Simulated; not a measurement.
# NbAs (I4_1md): coupling and resistivity by level of theory

How much do the functional and the lattice constant change phonon scattering in NbAs (I4_1md)? The first relaxation steps of the session are not shown, so no cell shown is the starting entry, unless a step says so.

Method: DFT PBE, scalar-relativistic, plane waves, PAW; PAW set soft_1, in the first sound run; inputs show where later runs differ.

## 1. The cell after earlier relaxation steps

It takes space group I4_1md (No. 109, tetragonal). The conventional cell has a = 3.473 Å, b = 3.473 Å, c = 11.751 Å, α = 90.00°, β = 90.00°, γ = 90.00°. Nb has 6 As at 2.63 to 2.64 Å nearest. Nearest to As lie 6 Nb at 2.63 to 2.64 Å. Farther neighbours are not listed.

## 2. Relaxing tightly for phonons

Phonons are second derivatives about the minimum, so the remaining forces must be small: the thresholds are tightened. Earlier relaxation steps are not shown.

input.yaml reads:

```yaml
crystal:
  lattice:
    - [-1.7365171073, 1.7365171073, 5.8756678163]
    - [1.7365171073, -1.7365171073, 5.8756678163]
    - [1.7365171073, 1.7365171073, -5.8756678163]
  atoms:
    - { symbol: Nb, position: [-0.0010995748, -0.0010995748, 0.0] }
    - { symbol: Nb, position: [0.7489004252, 0.2489004252, 0.5] }
    - { symbol: As, position: [0.4170995748, 0.4170995748, 0.0] }
    - { symbol: As, position: [0.1670995748, 0.6670995748, 0.5] }
kpoints:
  mp_grid: { grid: [12, 12, 12] }
hamiltonian:
  xc: pbe
  pseudopotentials: { kind: paw, paw: { folder: soft_1 } }
scf:
  occupations: { method: methfessel_paxton, width: 0.2 }
output:
  forces: true
  stress: true
  eigenvalues: true
relax:
  adjacent_minimum: "off"
  f_tol: 0.001
  max_steps: 60
  cell: { stress_tol: 0.01 }
```

On the command line:

```sh
> dft run input.yaml --threads 16 --pin off --max-ram 92160MiB --backend cuda --events-out ev --progress --plain --runs-dir out --max-vram 78GiB
```

Numbers of over 12 decimals in the logs are rounded to 6 here.

The program printed:

```text
[the first part of the log is left out]
  E_vpaw       = -460.435358  (= ΣTr[D̂ρ^β])
  E_aug_tail   = 0.000059  (compensation charges beyond the density's cutoff)
  E_ewald      = -6162.967662
  E_smearing   = 0.001869  (= −TS)
  E_closure    = 0.000000  (closes the sum)
  Σ components = -18819.682947   (vs F -18819.682947, Δ=0.00e0)
--- Forces (eV/Å), atoms counted from 1 ---
  atom   1  Nb    -0.00000000     0.00000000    -0.00095463
  atom   2  Nb     0.00000000     0.00000000    -0.00095463
  atom   3  As    -0.00000000    -0.00000000     0.00095459
  atom   4  As     0.00000000    -0.00000000     0.00095459
  max |Σ_I F_I| component: 8.74e-8 eV/Å
--- Stress (GPa, compression-positive) ---
       -0.004151       0.000000      -0.000000
        0.000000      -0.004151       0.000000
       -0.000000      -0.000000      -0.008668
  P = ⅓ Tr σ = -0.0057 GPa (-0.057 kbar)
--- Band table (eV; the first three rows and the last of 163) ---
  k-point 0: bands = ["-39.5136", "-39.4879", "-19.8733", "-19.8733", "-19.8605", "-19.8563", "-19.8534", "-19.8520", "-19.8472", "-19.8472", "-19.8465", "-19.8442", "-15.7082", "-15.6133", "-15.6133", "-15.4723", "-15.4723", "-15.4174", "2.5160", "4.7024", "9.5583", "12.8722", "13.4605", "13.4605", "13.6382", "13.9937", "14.2760", "14.2760", "16.3179", "16.8710", "18.0239", "18.5431", "18.5431", "19.3557"]
  k-point 1: bands = ["-39.5117", "-39.4870", "-19.8738", "-19.8729", "-19.8600", "-19.8562", "-19.8545", "-19.8535", "-19.8472", "-19.8470", "-19.8452", "-19.8435", "-15.7017", "-15.6256", "-15.6228", "-15.4853", "-15.4810", "-15.4168", "2.6809", "4.7556", "9.6643", "12.5206", "13.2950", "13.4055", "13.4071", "13.8270", "14.3689", "14.4970", "16.0855", "16.5807", "17.9830", "18.2747", "18.7789", "19.1503"]
  k-point 2: bands = ["-39.5065", "-39.4845", "-19.8753", "-19.8717", "-19.8585", "-19.8583", "-19.8561", "-19.8553", "-19.8467", "-19.8466", "-19.8428", "-19.8418", "-15.6917", "-15.6585", "-15.6397", "-15.5175", "-15.5044", "-15.4182", "3.1336", "4.8742", "10.0147", "11.7836", "12.4532", "12.8135", "13.0205", "14.0549", "14.7377", "14.8431", "15.9537", "15.9601", "17.7471", "18.1432", "19.1596", "19.2261"]
  k-point 162: bands = ["-39.5008", "-39.5008", "-19.8749", "-19.8749", "-19.8579", "-19.8579", "-19.8527", "-19.8527", "-19.8459", "-19.8459", "-19.8456", "-19.8456", "-15.6208", "-15.6208", "-15.5647", "-15.5647", "-15.4647", "-15.4647", "3.4163", "3.4163", "11.7024", "11.7024", "13.0462", "13.0462", "13.1981", "13.1981", "15.0854", "15.0854", "16.5812", "16.5812", "17.5319", "17.5319", "18.7334", "18.7334"]
--- Relaxed structure (1 steps of the walk, 1 accepted, 1 SCFs on fresh bases) ---
  F+E_penalty+E_count = -18819.68294698 eV   max|allowed force component| = 9.546e-4 eV/Å   (the final SCF, on the basis selected at the relaxed cell)
  cell:  # Å, volume = 70.8721 Å³
    - [-1.7365171073, 1.7365171073, 5.8756678163]
    - [1.7365171073, -1.7365171073, 5.8756678163]
    - [1.7365171073, 1.7365171073, -5.8756678163]
  atoms:
    - { symbol: Nb, position: [-0.00109957, -0.00109957, 0.0] }
    - { symbol: Nb, position: [0.748900, 0.248900, 0.500000] }
    - { symbol: As, position: [0.417100, 0.417100, 0.0] }
    - { symbol: As, position: [0.167100, 0.667100, 0.500000] }
```

Run time: 6.3 s. Hardware: 1 × NVIDIA GB200 with 16 threads of Arm Neoverse V2, shared host; peak memory 1.1 GiB.

Little changed from the start: no atom moved by 0.005 Å and no cell edge by 0.1 %.

Numbers from this step:

* pressure: -0.005656 GPa
* volume per atom: 17.72 Å³/atom
* metallic on mesh: yes
* gap on the k-mesh: 0 eV

The largest force is now 9.5e-4 eV/Å and the largest stress component 0.0087 GPa.

## 3. Relaxing tightly for phonons (LDA, PAW)

The cell is relaxed at this level, with tight thresholds.

This step: DFT LDA, scalar-relativistic, plane waves, PAW; PAW set soft_1.

input.yaml, as its differences from that of step 2:

```diff
@@ -13,4 +13,4 @@
 hamiltonian:
-  xc: pbe
-  pseudopotentials: { kind: paw, paw: { folder: soft_1 } }
+  xc: lda
+  pseudopotentials: { kind: paw, paw: { folder: soft_1 }, xc_functional: pbe }
 scf:
```

The program printed:

```text
[the first part of the log is left out]
  E_aug_tail   = 0.000048  (compensation charges beyond the density's cutoff)
  E_ewald      = -6269.929043
  E_core_change = 5.001845  (= ΣΔE_core)
  E_smearing   = 0.001311  (= −TS)
  E_closure    = -0.000000  (closes the sum)
  Σ components = -18435.684500   (vs F -18435.684500, Δ=0.00e0)
[...]
--- Stress (GPa, compression-positive) ---
        0.000150      -0.000000      -0.000000
       -0.000000       0.000150       0.000000
       -0.000000       0.000000       0.000116
  P = ⅓ Tr σ = 0.0001 GPa (0.001 kbar)
--- Band table (eV; the first three rows and the last of 163) ---
[...]
--- Relaxed structure (6 steps of the walk, 5 accepted, 2 SCFs on fresh bases) ---
[...]
cell:  # Å, volume = 67.3224 Å³
    - [-1.708653, 1.708653, 5.764902]
    - [1.708653, -1.708653, 5.764902]
    - [1.708653, 1.708653, -5.764902]
  atoms:
    - { symbol: Nb, position: [-0.00124599, -0.00124599, 0] }
    - { symbol: Nb, position: [0.748754, 0.248754, 0.500000] }
    - { symbol: As, position: [0.417246, 0.417246, 0] }
    - { symbol: As, position: [0.167246, 0.667246, 0.500000] }
```

Wall time 20 s (1 × NVIDIA GB200 with 16 threads); peak memory 1.1 GiB.

Relaxation path:

```tsv
step	energy less that of the first step (eV)	largest force component (eV/Å)	pressure (GPa)	volume (Å³)
1	0.0000	0.0094	-8.54	70.87
2	0.0632	0.0331	13.40	63.18
3	-0.0978	0.0069	-0.95	67.70
4	-0.0990	0.0097	0.09	67.27
5	-0.0992	0.0000	0.00	67.33
6	-0.0987	0.0000	-0.01	67.33
7	-0.0987	0.0000	0.00	67.32
8	-0.0987	0.0000	0.00	67.32
```

The log counts 2 steps on a newly chosen plane-wave basis, not all of them marked here; energy and pressure can jump at such steps. Relaxation step 2 was tried and not accepted.

```tsv
conventional cell, symmetrised	before	after	change
a (Å)	3.473	3.417	-1.6 %
b (Å)	3.473	3.417	-1.6 %
c (Å)	11.751	11.530	-1.9 %
volume (Å³/atom)	17.72	16.83	-5.0 %
```

Numbers from this step:

```
gap by band count : 0.005252 eV
pressure          : 1.39e-4 GPa
volume per atom   : 16.83 Å³/atom
```

The largest force is now zero by symmetry and the largest stress component 1.5e-4 GPa, small enough for phonons.

[end of part 1 of 4]

[Logs are printed without paths, hosts, clocks, repeated set-up lines and the standing remarks that a program may print on its own settings, such as how far it seeks lower states.]

[Hosts, paths, dates, database ids (printed as entryN), source tags and the programs' standing remarks are cut or masked in the printed files.]
